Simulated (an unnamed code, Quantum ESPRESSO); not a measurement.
# Screening and band shifts of 1T-CaF2, 2 layers, AA' stacking, part 3 of 6

Aim: how 1T-CaF2, 2 layers, AA' stacking screens a field along its normal, and what the field does to its bands.

Quantum ESPRESSO 7.5; plane-wave DFT, LDA, GBRV ultrasoft pseudopotentials; geometry and cross-check by the unnamed code with PAW datasets.

So far. Step 3 (SCF with pw.x: no field): The run needed 12 iterations to bring the estimated error under 1e-09 Ry; the largest force on any atom, held or free, is 0.46 eV/Å. Step 4 (Electrostatic potential): The vacuum is flat to 0.1 meV/Å, so its level is well defined. Inside the slab the curve depends on the local part of the pseudopotentials; only the vacuum level has a meaning of its own.

### Step 5. Bands along a path: no field

A bands run reads the converged density and follows the path given under K_POINTS.

The input, f0.bands.in:

```
&control
  prefix = 'f0.bands'
  outdir = './out'
  pseudo_dir = './pseudo'
  calculation = 'bands'
  tefield = .true.
  dipfield = .true.
/
&system
  ibrav = 0
  nat = 6
  ntyp = 2
  ecutwfc = 40
  ecutrho = 200
  occupations = 'smearing'
  smearing = 'fd'
  degauss = 0.004
  edir = 3
  emaxpos = 0.97
  eopreg = 0.04
  eamp = 0.0
  nbnd = 30
/
&electrons
  conv_thr = 1e-07
  mixing_beta = 0.4
  electron_maxstep = 120
  mixing_mode = 'local-TF'
/
ATOMIC_SPECIES
  F   18.9984  f_lda_v1.4.uspp.F.UPF
  Ca  40.0780  ca_lda_v1.uspp.F.UPF
CELL_PARAMETERS angstrom
  3.64120795174797 0.00000000000000 -0.00000000000000
  -1.82060397587398 3.15337858667564 -0.00000000000000
  -0.00000000000000 -0.00000000000000 23.97589045900000
ATOMIC_POSITIONS crystal
  F   0.666666666667 0.333333333333 0.384939142650
  Ca  -0.000000000000 -0.000000000000 0.424205067376
  F   0.333333333333 0.666666666667 0.462650780869
  F   0.666666666667 0.333333333333 0.537966941911
  Ca  0.333333333333 0.666666666667 0.575624563741
  F   0.000000000000 0.000000000000 0.614613503453
K_POINTS crystal_b
4
  0.0000000000 0.0000000000 0.0000000000 14
  0.5000000000 0.0000000000 0.0000000000 14
  0.3333333333 0.3333333333 0.0000000000 14
  0.0000000000 0.0000000000 0.0000000000 1
```

On the command line:

```console
cp -r out/f0.save out/f0.bands.save
cp out/f0.xml out/f0.bands.xml
OMP_NUM_THREADS=1 mpirun -n 4 pw.x -nk 4 -in f0.bands.in > f0.bands.out
```

Output:

```text
[banner, memory and clock lines left out]
Program PWSCF v.7.5 starts

          URL

     Presently no symmetry can be used with electric field

     Atomic positions and unit cell read from directory:
     ./out/f0.bands.save/

     G-vector sticks info

     bravais-lattice index     =            0
     lattice parameter (alat)  =       6.8809  a.u.
     unit-cell volume          =    1857.7743 (a.u.)^3
     number of atoms/cell      =            6
     number of atomic types    =            2
     number of electrons       =        48.00
     number of Kohn-Sham states=           30
     kinetic-energy cutoff     =      40.0000  Ry
     charge density cutoff     =     200.0000  Ry
     Exchange-correlation= SLA  PZ   NOGX NOGC
                           (   1   1   0   0   0   0   0)

     celldm(1)=   6.880886  celldm(2)=   0.000000  celldm(3)=   0.000000
     celldm(4)=   0.000000  celldm(5)=   0.000000  celldm(6)=   0.000000

     crystal axes: (cart. coord. in units of alat)
               a(1) = (   1.000000   0.000000  -0.000000 )
               a(2) = (  -0.500000   0.866025  -0.000000 )
               a(3) = (  -0.000000  -0.000000   6.584598 )

     reciprocal axes: (cart. coord. in units 2 pi/alat)
               b(1) = (  1.000000  0.577350  0.000000 )
               b(2) = (  0.000000  1.154701  0.000000 )
               b(3) = (  0.000000  0.000000  0.151870 )

     PseudoPot. # 1 for F  read from file:
     ./pseudo/f_lda_v1.4.uspp.F.UPF
     Pseudo is Ultrasoft, Zval =  7.0
     Generated by new atomic code, or converted to UPF format
     Using radial grid of  799 points,  4 beta functions with:
                l(1) =   0
                l(2) =   0
                l(3) =   1
                l(4) =   1
     Q(r) pseudized with  8 coefficients,  rinner =    0.950   0.950   0.950

     PseudoPot. # 2 for Ca read from file:
     ./pseudo/ca_lda_v1.uspp.F.UPF
     Pseudo is Ultrasoft + core correction, Zval = 10.0
     Generated by new atomic code, or converted to UPF format
     Using radial grid of  845 points,  6 beta functions with:
                l(1) =   0
                l(2) =   0
                l(3) =   1
                l(4) =   1
                l(5) =   2
                l(6) =   2
     Q(r) pseudized with  8 coefficients,  rinner =    1.500   1.500   1.500
                                                       1.500   1.500

     atomic species   valence    mass     pseudopotential
     F                 7.00    18.99840     F ( 1.00)
     Ca               10.00    40.07800     Ca( 1.00)

     No symmetry found

   Cartesian axes

     site n.     atom                  positions (alat units)
         1        F      tau(   1) = (   0.5000000   0.2886751   2.5346695  )
         2        Ca     tau(   2) = (   0.0000000  -0.0000000   2.7932198  )
         3        F      tau(   3) = (  -0.0000000   0.5773503   3.0463694  )
         4        F      tau(   4) = (   0.5000000   0.2886751   3.5422960  )
         5        Ca     tau(   5) = (  -0.0000000   0.5773503   3.7902563  )
         6        F      tau(   6) = (   0.0000000   0.0000000   4.0469828  )

     number of k points=    43  Fermi-Dirac smearing, width (Ry)=  0.0040
                       cart. coord. in units 2pi/alat
        k(    1) = (   0.0000000   0.0000000   0.0000000), wk =   0.0465116
        k(    2) = (   0.0357143   0.0206197   0.0000000), wk =   0.0465116
        k(    3) = (   0.0714286   0.0412393   0.0000000), wk =   0.0465116
        k(    4) = (   0.1071429   0.0618590   0.0000000), wk =   0.0465116
        k(    5) = (   0.1428571   0.0824786   0.0000000), wk =   0.0465116
        k(    6) = (   0.1785714   0.1030983   0.0000000), wk =   0.0465116
        k(    7) = (   0.2142857   0.1237179   0.0000000), wk =   0.0465116
        k(    8) = (   0.2500000   0.1443376   0.0000000), wk =   0.0465116
        k(    9) = (   0.2857143   0.1649572   0.0000000), wk =   0.0465116
        k(   10) = (   0.3214286   0.1855769   0.0000000), wk =   0.0465116
        k(   11) = (   0.3571429   0.2061965   0.0000000), wk =   0.0465116
        k(   12) = (   0.3928571   0.2268162   0.0000000), wk =   0.0465116
        k(   13) = (   0.4285714   0.2474358   0.0000000), wk =   0.0465116
        k(   14) = (   0.4642857   0.2680555   0.0000000), wk =   0.0465116
        k(   15) = (   0.5000000   0.2886751   0.0000000), wk =   0.0465116
        k(   16) = (   0.4880952   0.3092948   0.0000000), wk =   0.0465116
        k(   17) = (   0.4761905   0.3299144   0.0000000), wk =   0.0465116
        k(   18) = (   0.4642857   0.3505341   0.0000000), wk =   0.0465116
        k(   19) = (   0.4523810   0.3711537   0.0000000), wk =   0.0465116
        k(   20) = (   0.4404762   0.3917734   0.0000000), wk =   0.0465116
        k(   21) = (   0.4285714   0.4123930   0.0000000), wk =   0.0465116
        k(   22) = (   0.4166667   0.4330127   0.0000000), wk =   0.0465116
        k(   23) = (   0.4047619   0.4536324   0.0000000), wk =   0.0465116
        k(   24) = (   0.3928571   0.4742520   0.0000000), wk =   0.0465116
        k(   25) = (   0.3809524   0.4948717   0.0000000), wk =   0.0465116
        k(   26) = (   0.3690476   0.5154913   0.0000000), wk =   0.0465116
        k(   27) = (   0.3571429   0.5361110   0.0000000), wk =   0.0465116
        k(   28) = (   0.3452381   0.5567306   0.0000000), wk =   0.0465116
        k(   29) = (   0.3333333   0.5773503   0.0000000), wk =   0.0465116
        k(   30) = (   0.3095238   0.5361110   0.0000000), wk =   0.0465116
        k(   31) = (   0.2857143   0.4948717   0.0000000), wk =   0.0465116
        k(   32) = (   0.2619048   0.4536324   0.0000000), wk =   0.0465116
        k(   33) = (   0.2380952   0.4123930   0.0000000), wk =   0.0465116
        k(   34) = (   0.2142857   0.3711537   0.0000000), wk =   0.0465116
        k(   35) = (   0.1904762   0.3299144   0.0000000), wk =   0.0465116
        k(   36) = (   0.1666667   0.2886751   0.0000000), wk =   0.0465116
        k(   37) = (   0.1428571   0.2474358   0.0000000), wk =   0.0465116
        k(   38) = (   0.1190476   0.2061965   0.0000000), wk =   0.0465116
        k(   39) = (   0.0952381   0.1649572   0.0000000), wk =   0.0465116
        k(   40) = (   0.0714286   0.1237179   0.0000000), wk =   0.0465116
        k(   41) = (   0.0476190   0.0824786   0.0000000), wk =   0.0465116
        k(   42) = (   0.0238095   0.0412393   0.0000000), wk =   0.0465116
        k(   43) = (   0.0000000   0.0000000   0.0000000), wk =   0.0465116

     Dense  grid:    88751 G-vectors     FFT dimensions: (  32,  32, 216)

     Smooth grid:    63309 G-vectors     FFT dimensions: (  27,  27, 192)

[...]
2.6097   2.8605   3.5296   3.7879   3.9960   4.4727

          k = 0.4286 0.4124 0.0000 (  7947 PWs)   bands (ev):

   -41.2770 -40.6963 -25.3404 -24.8512 -24.6909 -24.1999 -22.6308 -22.4164
   -22.0481 -21.8523 -21.8028 -21.2479  -7.5932  -7.3264  -7.0274  -6.6778
    -6.4547  -6.4352  -6.2273  -6.0594  -5.9884  -5.8196  -5.5020  -5.4198
     2.6273   2.8898   3.5533   3.7804   3.9278   4.4056

          k = 0.4167 0.4330 0.0000 (  7935 PWs)   bands (ev):

   -41.2763 -40.6957 -25.3201 -24.8313 -24.7299 -24.2397 -22.6292 -22.3770
   -22.0470 -21.8271 -21.8107 -21.2748  -7.5613  -7.3118  -7.0631  -6.6844
    -6.4641  -6.4295  -6.2283  -6.0722  -5.9904  -5.7854  -5.5072  -5.4293
     2.6437   2.9248   3.5811   3.7582   3.8721   4.3317

          k = 0.4048 0.4536 0.0000 (  7951 PWs)   bands (ev):

   -41.2757 -40.6950 -25.2979 -24.8100 -24.7697 -24.2809 -22.6277 -22.3359
   -22.0462 -21.8533 -21.7670 -21.3046  -7.5272  -7.2972  -7.0993  -6.6897
    -6.4840  -6.4221  -6.2210  -6.0833  -5.9932  -5.7521  -5.5129  -5.4408
     2.6579   2.9653   3.6114   3.7108   3.8430   4.2603

          k = 0.3929 0.4743 0.0000 (  7953 PWs)   bands (ev):

   -41.2751 -40.6944 -25.2744 -24.8129 -24.7839 -24.3220 -22.6261 -22.2944
   -22.0461 -21.8807 -21.7222 -21.3369  -7.4917  -7.2834  -7.1353  -6.6932
    -6.5090  -6.4138  -6.2111  -6.0908  -5.9972  -5.7194  -5.5190  -5.4543
     2.6694   3.0105   3.6233   3.6685   3.8325   4.1930

          k = 0.3810 0.4949 0.0000 (  7961 PWs)   bands (ev):

   -41.2745 -40.6938 -25.2505 -24.8503 -24.7615 -24.3611 -22.6247 -22.2539
   -22.0471 -21.9079 -21.6772 -21.3711  -7.4563  -7.2712  -7.1705  -6.6951
    -6.5343  -6.4054  -6.2033  -6.0926  -6.0030  -5.6872  -5.5254  -5.4697
     2.6780   3.0594   3.5656   3.6950   3.8287   4.1309

          k = 0.3690 0.5155 0.0000 (  7959 PWs)   bands (ev):

   -41.2741 -40.6933 -25.2279 -24.8847 -24.7393 -24.3962 -22.6234 -22.2160
   -22.0500 -21.9329 -21.6332 -21.4066  -7.4224  -7.2615  -7.2035  -6.6956
    -6.5566  -6.3976  -6.1996  -6.0881  -6.0108  -5.6553  -5.5325  -5.4868
     2.6839   3.1103   3.4998   3.7329   3.8273   4.0748

          k = 0.3571 0.5361 0.0000 (  7945 PWs)   bands (ev):

   -41.2737 -40.6929 -25.2086 -24.9128 -24.7202 -24.4247 -22.6224 -22.1829
   -22.0556 -21.9530 -21.5910 -21.4428  -7.3920  -7.2566  -7.2309  -6.6953
    -6.5735  -6.3911  -6.1994  -6.0783  -6.0208  -5.6239  -5.5406  -5.5045
     2.6877   3.1605   3.4389   3.7701   3.8270   4.0265

          k = 0.3452 0.5567 0.0000 (  7941 PWs)   bands (ev):

   -41.2734 -40.6927 -25.1954 -24.9314 -24.7072 -24.4435 -22.6218 -22.1584
   -22.0631 -21.9656 -21.5513 -21.4789  -7.3687  -7.2651  -7.2410  -6.6951
    -6.5836  -6.3868  -6.2004  -6.0656  -6.0326  -5.5940  -5.5511  -5.5206
     2.6898   3.2039   3.3896   3.8002   3.8272   3.9907

          k = 0.3333 0.5774 0.0000 (  7941 PWs)   bands (ev):

   -41.2733 -40.6926 -25.1907 -24.9379 -24.7026 -24.4501 -22.6216 -22.1490
   -22.0670 -21.9696 -21.5172 -21.5118  -7.3594  -7.2728  -7.2410  -6.6950
    -6.5868  -6.3853  -6.2010  -6.0558  -6.0420  -5.5745  -5.5613  -5.5288
     2.6904   3.2237   3.3681   3.8125   3.8275   3.9766

          k = 0.3095 0.5361 0.0000 (  7955 PWs)   bands (ev):

   -41.2737 -40.6930 -25.2056 -24.9160 -24.7170 -24.4278 -22.6224 -22.1756
   -22.0582 -21.9576 -21.5807 -21.4526  -7.3825  -7.2505  -7.2444  -6.6946
    -6.5774  -6.3912  -6.1984  -6.0840  -6.0162  -5.6110  -5.5666  -5.4907
     2.6882   3.1686   3.4278   3.7736   3.8276   4.0184

          k = 0.2857 0.4949 0.0000 (  7939 PWs)   bands (ev):

   -41.2751 -40.6944 -25.2329 -24.8686 -24.7429 -24.3789 -22.6244 -22.2186
   -22.0533 -21.9360 -21.6361 -21.4089  -7.4112  -7.2550  -7.2170  -6.6934
    -6.5583  -6.4073  -6.1936  -6.1205  -5.9875  -5.6525  -5.5851  -5.4383
     2.6813   3.0906   3.5110   3.7103   3.8247   4.0866

          k = 0.2619 0.4536 0.0000 (  7957 PWs)   bands (ev):

   -41.2774 -40.6968 -25.2542 -24.8189 -24.7593 -24.3243 -22.6255 -22.2558
   -22.0544 -21.9227 -21.6774 -21.3852  -7.4248  -7.2696  -7.1863  -6.6941
    -6.5399  -6.4319  -6.1932  -6.1542  -5.9671  -5.6827  -5.6030  -5.3944
     2.6676   3.0247   3.5512   3.6702   3.8113   4.1440

          k = 0.2381 0.4124 0.0000 (  7951 PWs)   bands (ev):

   -41.2808 -40.7003 -25.2618 -24.7891 -24.7471 -24.2745 -22.6227 -22.2825
   -22.0559 -21.9249 -21.7041 -21.3825  -7.4193  -7.2879  -7.1571  -6.6974
    -6.5274  -6.4658  -6.2090  -6.1756  -5.9564  -5.6995  -5.6137  -5.3626
     2.6426   2.9755   3.5011   3.6867   3.7745   4.1779

          k = 0.2143 0.3712 0.0000 (  7937 PWs)   bands (ev):

   -41.2851 -40.7047 -25.2535 -24.7754 -24.7126 -24.2350 -22.6128 -22.2984
   -22.0544 -21.9428 -21.7178 -21.4006  -7.3951  -7.3096  -7.1305  -6.7003
    -6.5284  -6.5015  -6.2416  -6.1869  -5.9504  -5.7097  -5.6110  -5.3445
     2.5986   2.9437   3.4055   3.6712   3.7290   4.1789

          k = 0.1905 0.3299 0.0000 (  7937 PWs)   bands (ev):

   -41.2903 -40.7100 -25.2300 -24.7582 -24.6772 -24.2081 -22.5941 -22.3043
   -22.0538 -21.9690 -21.7209 -21.4380  -7.3598  -7.3292  -7.1136  -6.6995
    -6.5601  -6.5170  -6.2746  -6.1969  -5.9489  -5.7144  -5.5984  -5.3394
     2.5222   2.9271   3.2897   3.5368   3.7297   4.1418

          k = 0.1667 0.2887 0.0000 (  7911 PWs)   bands (ev):

   -41.2959 -40.7158 -25.1938 -24.7416 -24.6370 -24.1936 -22.5682 -22.3010
   -22.0761 -21.9799 -21.7147 -21.4923  -7.3621  -7.3016  -7.1146  -6.6999
    -6.5866  -6.5411  -6.2944  -6.1975  -5.9603  -5.7054  -5.5865  -5.3444
     2.3957   2.9165   3.1705   3.3720   3.7177   4.0793

          k = 0.1429 0.2474 0.0000 (  7915 PWs)   bands (ev):

   -41.3018 -40.7219 -25.1496 -24.7313 -24.5854 -24.1891 -22.5391 -22.2884
   -22.1310 -21.9665 -21.6995 -21.5596  -7.3781  -7.2585  -7.1345  -6.7075
    -6.5999  -6.5808  -6.2857  -6.1820  -5.9868  -5.6814  -5.5831  -5.3553
     2.2131   2.8654   3.0743   3.2598   3.6828   3.9945

          k = 0.1190 0.2062 0.0000 (  7901 PWs)   bands (ev):

   -41.3076 -40.7279 -25.1037 -24.7249 -24.5245 -24.1907 -22.5122 -22.2679
   -22.2002 -21.9464 -21.6768 -21.6343  -7.3869  -7.2303  -7.1668  -6.7132
    -6.6380  -6.6075  -6.2435  -6.1535  -6.0189  -5.6503  -5.5877  -5.3690
     1.9936   2.7100   3.0650   3.2258   3.6245   3.8245

          k = 0.0952 0.1650 0.0000 (  7863 PWs)   bands (ev):

   -41.3130 -40.7334 -25.0634 -24.7158 -24.4617 -24.1934 -22.4912 -22.2817
   -22.2325 -21.9284 -21.7143 -21.6450  -7.3860  -7.2240  -7.2031  -6.7218
    -6.6893  -6.6170  -6.1860  -6.1201  -6.0441  -5.6229  -5.5877  -5.3857
     1.7674   2.5253   3.0971   3.2320   3.5533   3.6477

          k = 0.0714 0.1237 0.0000 (  7855 PWs)   bands (ev):

   -41.3176 -40.7381 -25.0344 -24.7007 -24.4060 -24.1923 -22.4767 -22.3501
   -22.2040 -21.9151 -21.7866 -21.6146  -7.3756  -7.2404  -7.2321  -6.7456
    -6.7350  -6.6107  -6.1340  -6.0898  -6.0552  -5.6031  -5.5718  -5.4071
     1.5616   2.3621   3.1144   3.2578   3.4834   3.5329

          k = 0.0476 0.0825 0.0000 (  7827 PWs)   bands (ev):

   -41.3211 -40.7417 -25.0178 -24.6818 -24.3658 -24.1845 -22.4677 -22.4086
   -22.1772 -21.9064 -21.8465 -21.5880  -7.3578  -7.2672  -7.2532  -6.7735
    -6.7705  -6.6036  -6.0916  -6.0678  -6.0577  -5.5773  -5.5528  -5.4326
     1.3976   2.2376   3.0885   3.3042   3.4265   3.4774

          k = 0.0238 0.0412 0.0000 (  7831 PWs)   bands (ev):

   -41.3233 -40.7440 -25.0103 -24.6663 -24.3439 -24.1738 -22.4629 -22.4477
   -22.1589 -21.9016 -21.8861 -21.5699  -7.3361  -7.2851  -7.2761  -6.7935
    -6.7929  -6.6027  -6.0673  -6.0569  -6.0497  -5.5493  -5.5401  -5.4571
     1.2921   2.1601   3.0521   3.3525   3.3896   3.4474

          k = 0.0000 0.0000 0.0000 (  7783 PWs)   bands (ev):

   -41.3240 -40.7447 -25.0083 -24.6603 -24.3374 -24.1687 -22.4614 -22.4614
   -22.1525 -21.9001 -21.9001 -21.5636  -7.3212  -7.2913  -7.2913  -6.8005
    -6.8005  -6.6034  -6.0684  -6.0447  -6.0447  -5.5356  -5.5356  -5.4689
     1.2557   2.1339   3.0370   3.3769   3.3769   3.4322

     XML data file, pseudopotentials, collected wavefunctions

[key lines of the parts left out:]
Dipole field         -0.0004 Ry au,
```

Read from the output:

| Item | Value |
| --- | --- |
| valence top, on the run's zero | -5.339 eV |
| gap by band count | 6.595 eV |

Band numbers count within the set of bands kept for display. Electronic bands along the path, in eV, zero at the highest filled level of the SCF mesh; v1 is the highest filled band, c1 the lowest empty one:

```
  point     v4     v3     v2     v1    c1
      Γ  -0.70  -0.19  -0.19  -0.13  6.60
halfway  -0.63  -0.34  -0.24  -0.02  7.57
      M  -0.67  -0.63  -0.14  -0.05  7.90
halfway  -0.65  -0.44  -0.16  -0.09  7.99
      K  -0.70  -0.23  -0.22  -0.19  8.03
halfway  -0.62  -0.36  -0.24   0.00  7.74
      Γ  -0.70  -0.19  -0.19  -0.13  6.60
```

Along this path the valence top lies between K and Γ and the conduction bottom at Γ.

### Step 6. Ground state: field 0.1 V/Å

eamp is the field in Hartree atomic units (1 a.u. = 51.42 V/Å). With dipfield on, it is the field in the vacuum beside an isolated sheet. The run starts from the density of the one before.

The input, f1.in:

```
&control
  prefix = 'f1'
  outdir = './out'
  pseudo_dir = './pseudo'
  calculation = 'scf'
  tprnfor = .true.
  tefield = .true.
  dipfield = .true.
/
&system
  ibrav = 0
  nat = 6
  ntyp = 2
  ecutwfc = 40
  ecutrho = 200
  occupations = 'smearing'
  smearing = 'fd'
  degauss = 0.004
  edir = 3
  emaxpos = 0.97
  eopreg = 0.04
  eamp = 0.00194469
/
&electrons
  conv_thr = 1e-09
  mixing_beta = 0.4
  electron_maxstep = 120
  mixing_mode = 'plain'
  startingpot = 'file'
/
ATOMIC_SPECIES
  F   18.9984  f_lda_v1.4.uspp.F.UPF
  Ca  40.0780  ca_lda_v1.uspp.F.UPF
CELL_PARAMETERS angstrom
  3.64120795174797 0.00000000000000 -0.00000000000000
  -1.82060397587398 3.15337858667564 -0.00000000000000
  -0.00000000000000 -0.00000000000000 23.97589045900000
ATOMIC_POSITIONS crystal
  F   0.666666666667 0.333333333333 0.384939142650
  Ca  -0.000000000000 -0.000000000000 0.424205067376
  F   0.333333333333 0.666666666667 0.462650780869
  F   0.666666666667 0.333333333333 0.537966941911
  Ca  0.333333333333 0.666666666667 0.575624563741
  F   0.000000000000 0.000000000000 0.614613503453
K_POINTS automatic
  12 12 1 0 0 0
```

On the command line:

```console
cp -r out/f0.save out/f1.save
OMP_NUM_THREADS=1 mpirun -n 4 pw.x -nk 4 -in f1.in > f1.out
```

Output:

```text
[banner, memory and clock lines left out]
Program PWSCF v.7.5 starts
[...]
number of electrons       =        48.00
     number of Kohn-Sham states=           29
     kinetic-energy cutoff     =      40.0000  Ry
     charge density cutoff     =     200.0000  Ry
[...]
number of k points=    74  Fermi-Dirac smearing, width (Ry)=  0.0040
[...]
Dense  grid:    88751 G-vectors     FFT dimensions: (  32,  32, 216)
[...]
The initial density is read from file :
[...]
negative rho (up, down):  3.082E-04 0.000E+00
[...]
Starting wfcs are   36 randomized atomic wfcs
[...]
negative rho (up, down):  3.081E-04 0.000E+00
[...]
estimated scf accuracy    <       0.00033002 Ry
[...]
negative rho (up, down):  3.081E-04 0.000E+00
[...]
estimated scf accuracy    <       0.00001356 Ry
[...]
negative rho (up, down):  3.081E-04 0.000E+00
[...]
estimated scf accuracy    <       0.00000079 Ry
[...]
negative rho (up, down):  3.081E-04 0.000E+00
[...]
estimated scf accuracy    <       0.00000011 Ry
[...]
negative rho (up, down):  3.081E-04 0.000E+00
[...]
estimated scf accuracy    <          7.8E-09 Ry
[...]
negative rho (up, down):  3.081E-04 0.000E+00
[...]
estimated scf accuracy    <          1.3E-09 Ry
[...]
negative rho (up, down):  3.081E-04 0.000E+00
[...]
Computed dipole along edir(3) :
        Dipole               -0.0095 Ry au,         -0.0241 Debye
        Dipole field         -0.0001 Ry au,
        E field amplitude [Ha a.u.]:  1.9447E-03
        Potential amp.        0.1747 Ry
        Total length         43.4956 bohr
[...]
the Fermi energy is    -1.1303 ev
!    total energy              =    -345.09748716 Ry
     estimated scf accuracy    <          5.3E-10 Ry
     smearing contrib. (-TS)   =       0.00000000 Ry
     internal energy E=F+TS    =    -345.09748716 Ry
[...]
one-electron contribution =   -2850.55980832 Ry
     hartree contribution      =    1434.40887001 Ry
     xc contribution           =     -60.35261611 Ry
     ewald contribution        =    1131.40602986 Ry
     electric field correction =       0.00003741 Ry
     convergence has been achieved in   7 iterations
     negative rho (up, down):  3.081E-04 0.000E+00
[...]
Total force =     0.028567     Total SCF correction =     0.000121
[...]
```

Numbers from this step:

- free energy: -4695.2905 eV
- Fermi energy: -1.130 eV
- dipole along the normal: -0.005017 e·Å
- valence top, on the run's zero: -5.237 eV
- conduction bottom, on the run's zero: 1.180 eV
- gap by band count: 6.417 eV

The dipole goes from -0.0306 to -0.0050 e Å, 0.2555 e Å per V/Å.

### Step 7. Potential by pp.x

The input, f1.pot.in:

```
&inputpp
  prefix = 'f1'
  outdir = './out'
  filplot = 'f1.pot.dat'
  plot_num = 11
/
```

On the command line:

```console
OMP_NUM_THREADS=1 mpirun -n 4 pp.x -in f1.pot.in > f1.pot.out
```

Numbers from this step:

- slope of the potential above: 0.1000 eV/Å
- upper vacuum line continued to the top atoms, over the valence top: 9.100 eV
- slope of the potential below: 0.09999 eV/Å
- lower vacuum line continued to the bottom atoms, over the valence top: 8.470 eV

The slope in the vacuum is 0.100 eV/Å for an applied 0.10 V/Å, as it should be.

[end of part 3 of 6]

[Logs are printed without paths, hosts, clocks, repeated set-up lines and the standing remarks that a program may print on its own settings, such as how far it seeks lower states.]

[Hosts, paths, dates, database ids (printed as entryN), source tags and the programs' standing remarks are cut or masked in the printed files.]

[Maps of the electrostatic potential energy from the unnamed code leave out the sawtooth potential of an applied field or a dipole correction, so their vacuum need not be flat; planar profiles and work functions include it.]
